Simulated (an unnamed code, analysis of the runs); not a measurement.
# Scatterers in a linear Ni chain, part 6 of 6

Which defect blocks the current most, and in which spin?

unnamed code; DFT PBE, plane waves, PAW; relaxation of a chain's period (the session's first sound run).

So far, conductance of the junction (G₀): step 5 (transmission, 15 atoms) 1.05; step 8 (transmission, 14 atoms) 0.900.

## Step 11: Transmission, 15 atoms (run 2) (continued)

Level of this step: DFT PBE, plane waves, PAW; transmission of a junction in a chain (unnamed code).

Projected DOS an atom over height of the atomic layer and energy from the Fermi level. Layers: Ni Ni Ni Ni Ni Ni Ni Ni N Ni Ni Ni Ni Ni Ni (hydrogen named only where alone); broadened by a Gaussian of 0.15 eV, since few k-points sample the long cell.

Values in states/eV, 22 rows by 15 columns, each cell a mean:
```
0.3 0.3 0.0 0.1 0.3 0.2 0.0 0.2 0.1 0.2 0.0 0.2 0.3 0.1 0.0
0.1 0.1 0.1 0.1 0.1 0.2 0.0 0.1 0.1 0.1 0.0 0.2 0.1 0.1 0.1
0.2 0.2 0.5 0.2 0.3 0.6 0.3 0.5 0.7 0.5 0.3 0.6 0.3 0.2 0.5
1.0 1.0 1.1 0.8 0.8 1.0 0.9 1.8 3.0 1.8 0.9 1.0 0.8 0.8 1.2
1.6 1.6 1.8 1.9 1.6 1.5 1.4 1.5 2.4 1.5 1.4 1.5 1.6 1.9 1.8
2.4 2.4 2.2 2.4 2.6 2.7 2.7 0.9 0.9 0.9 2.7 2.6 2.5 2.4 2.2
3.0 3.0 3.2 2.9 3.0 3.4 3.4 1.2 0.7 1.2 3.4 3.4 3.0 2.9 3.2
3.5 3.5 3.5 3.6 3.4 3.7 3.7 2.9 0.5 2.9 3.7 3.7 3.4 3.6 3.5
3.8 3.8 3.7 3.9 3.7 3.5 4.2 9.3 0.4 9.3 4.2 3.6 3.7 3.9 3.8
4.2 4.3 4.6 4.1 4.7 4.3 5.4 6.4 0.3 6.4 5.4 4.3 4.7 4.1 4.6
4.5 4.5 4.6 4.6 4.6 4.7 5.5 2.0 0.3 2.0 5.5 4.7 4.6 4.6 4.6
4.8 4.8 4.7 4.9 4.6 5.3 4.8 1.8 0.2 1.8 4.9 5.3 4.5 4.9 4.7
4.3 4.3 4.1 4.4 4.5 4.5 3.6 2.1 0.2 2.1 3.5 4.4 4.5 4.3 4.1
3.0 3.1 3.1 2.9 2.8 2.2 2.2 2.9 0.2 2.9 2.2 2.2 3.0 3.0 3.1
1.2 1.3 1.2 1.2 1.3 0.9 1.9 2.1 0.1 2.1 1.9 1.0 1.3 1.2 1.3
1.1 1.1 1.0 1.2 0.9 1.3 1.6 0.6 0.1 0.6 1.6 1.4 0.9 1.2 1.0
1.3 1.3 1.3 1.2 1.7 1.6 1.1 0.2 0.1 0.2 1.1 1.5 1.6 1.1 1.3
1.5 1.5 1.5 1.6 1.4 1.1 0.7 0.1 0.1 0.1 0.7 1.1 1.5 1.7 1.5
0.9 0.9 0.6 0.8 0.5 0.7 0.6 0.1 0.1 0.1 0.6 0.7 0.6 0.8 0.7
0.4 0.4 0.5 0.4 0.5 0.7 0.5 0.1 0.2 0.1 0.5 0.7 0.4 0.4 0.5
0.5 0.5 0.6 0.6 0.6 0.6 0.3 1.1 2.1 1.1 0.3 0.6 0.6 0.6 0.6
0.8 0.8 0.4 0.4 0.6 0.6 0.3 2.8 5.6 2.8 0.3 0.5 0.6 0.4 0.5
```
Columns: height of the atomic layer (Å) from 0 to 29.7 (not evenly spaced); rows upwards: energy from the Fermi level (eV) from -3.98 to 1.47.

The conductance is 1.63 G₀, with 1 spin-up and 5 spin-down channels open in the lead. The lead's Hamiltonian steps by 17.8 meV, which the program lets pass, though it counts in the error estimate.

## Step 12: Landauer integrals, 15 atoms

This step: Landauer integrals over the computed T(E), interpolated linearly between its energies (analysis of the runs above).

Numbers from this step:

```
conductance at 300 K, interpolated from T(E) : 1.632 G₀
thermopower at 300 K                         : 1.539 μV/K
Lorenz number over L0                        : 0.9759
spin polarisation of the transmission        : -40.22 %
```

T(E) held rigid; rough near sharp steps of T(E). Conductance at 300 K against shift of the leads' level:

shift of the leads' level (eV), conductance at 300 K (G₀) and a bar from the least value:
```
     -1.6       2.05 ##############################
     -1.4       1.79 ##########################
     -1.2       1.65 #######################
     -1.0       1.96 ############################
     -0.8       1.69 ########################
     -0.6       1.13 ###############
     -0.4       1.16 ###############
     -0.2       1.44 ####################
      0.0       1.63 #######################
      0.2       1.45 ####################
      0.4       1.35 ##################
      0.6       0.76 #########
      0.8       0.42 ###
      1.0       0.35 ##
      1.2       0.30 #
      1.4       0.27 
      1.6       0.25
```

T(E) held rigid; rough near sharp steps of T(E). Thermopower at 300 K against shift of the leads' level:

| shift of the leads' level (eV) | thermopower at 300 K (μV/K) |
| --- | --- |
| -1.6 | -1.63 |
| -1.4 | 9.31 |
| -1.2 | -5.85 |
| -1.0 | -1.54 |
| -0.8 | 16.1 |
| -0.6 | 0.645 |
| -0.4 | -3.88 |
| -0.2 | -9.34 |
| 0.0 | 1.54 |
| 0.2 | 4.68 |
| 0.4 | 1.15 |
| 0.6 | 52.3 |
| 0.8 | 8.24 |
| 1.0 | 5.95 |
| 1.2 | 4.53 |
| 1.4 | 3.58 |
| 1.6 | 3.03 |

The two levels move by half the bias each and T(E) is held rigid. Table of current from the zero-bias T(E) by bias:

| bias (V) | current from the zero-bias T(E) (μA) |
| --- | --- |
| 0.000 | 0 |
| 0.100 | 12.6 |
| 0.200 | 25.0 |
| 0.300 | 37.0 |
| 0.400 | 48.5 |
| 0.500 | 59.4 |
| 0.600 | 69.8 |
| 0.700 | 79.9 |
| 0.800 | 89.8 |
| 0.900 | 99.4 |
| 1.000 | 109 |
| 1.100 | 118 |
| 1.200 | 126 |
| 1.300 | 133 |
| 1.400 | 139 |
| 1.500 | 146 |
| 1.600 | 154 |
| 1.700 | 162 |
| 1.800 | 171 |
| 1.900 | 180 |
| 2.000 | 189 |

The thermopower is 1.54 μV/K. The Lorenz ratio is 0.98, where the Wiedemann-Franz law gives 1. Moving the level by up to 0.1 eV either way gives -4.6 to 4.8 μV/K.

## Step 13: Outcome

```yaml
conductance_of_the_perfect_wire: 3.00 G₀
conductance_o_placed_at_the_side_bridge_site: 1.05 G₀
thermopower_o_placed_at_the_side_bridge_site: -0.728 μV/K
spin_polarisation_of_t_at_the_fermi_level_o_placed_at_the_side_bridge_site: -59.7 %
conductance_two_ni_replaced_by_si_3_periods_apart: 0.900 G₀
thermopower_two_ni_replaced_by_si_3_periods_apart: 3.01 μV/K
conductance_n_set_into_the_chain: 1.63 G₀
thermopower_n_set_into_the_chain: 1.54 μV/K
spin_polarisation_of_t_at_the_fermi_level_n_set_into_the_chain: -40.2 %
```

**Reading.** The lowest conductance comes with two Ni replaced by Si, 3 periods apart (0.900 G₀) and the highest with N set into the chain (1.63 G₀). With O placed at the side, bridge site, 35 % of the conductance of that run's own lead (3.00 G₀) is left. With two Ni replaced by Si, 3 periods apart, 30 % of the conductance of that run's own lead (3.00 G₀) is left. With N set into the chain, 54 % of the conductance of that run's own lead (3.00 G₀) is left. Transport is coherent and elastic here: the atoms are frozen, so scattering by vibrations plays no part. With O placed at the side, bridge site several atoms of the wire itself moved far in the relaxation, so the changed stretch between the held leads may scatter as well as the defect. Adsorbates are named by the site where they were placed; the distances after each relaxation show where they ended. The free region is short: held atoms still bear up to 0.6 eV/Å after a relaxation, and in that cell it isn't centred on the defect. No search over magnetic orders was made; another may lie lower. In 2 runs the program finds the step of the lead's Hamiltonian too large, so longer leads may change the transmission. The adsorbed O moved by 1.5 Å in the relaxation, so the site named is where it was put. For the perfect chain only parallel moments were started; its antiparallel and spiral orders were not tested. The lead's cell of one atom keeps the chain straight and evenly spaced; a zigzag or dimerised form may lie lower.

Wall times in the study that this comes from, which may hold more runs than are used here (unnamed code, PBE, spin-polarised, cutoff 420 eV), all on 4 threads of Arm Neoverse V1, shared host:

| run | formula | atoms | k-mesh | wall time |
| --- | --- | --- | --- | --- |
| cell relaxation | Ni | 1 | 1×1×35 | 7.6 s |
| SCF and transmission | Ni | 1 | 1×1×37 | 26 s |
| relaxation of atoms | Ni14O | 15 | 1×1×2 | 13 min |
| SCF, transmission and DOS | Ni14O | 15 | 1×1×4 | 7 min |
| relaxation of atoms | SiNi6 | 14 | 1×1×2 | 1.8 min |
| SCF, transmission and DOS | SiNi6 | 14 | 1×1×4 | 5.7 min |
| relaxation of atoms | Ni14N | 15 | 1×1×2 | 4.1 min |
| SCF, transmission and DOS | Ni14N | 15 | 1×1×4 | 6.2 min |

[Logs are printed without paths, hosts, clocks, repeated set-up lines and the standing remarks that a program may print on its own settings, such as how far it seeks lower states.]

[Hosts, paths, dates, database ids (printed as entryN), source tags and the programs' standing remarks are cut or masked in the printed files.]
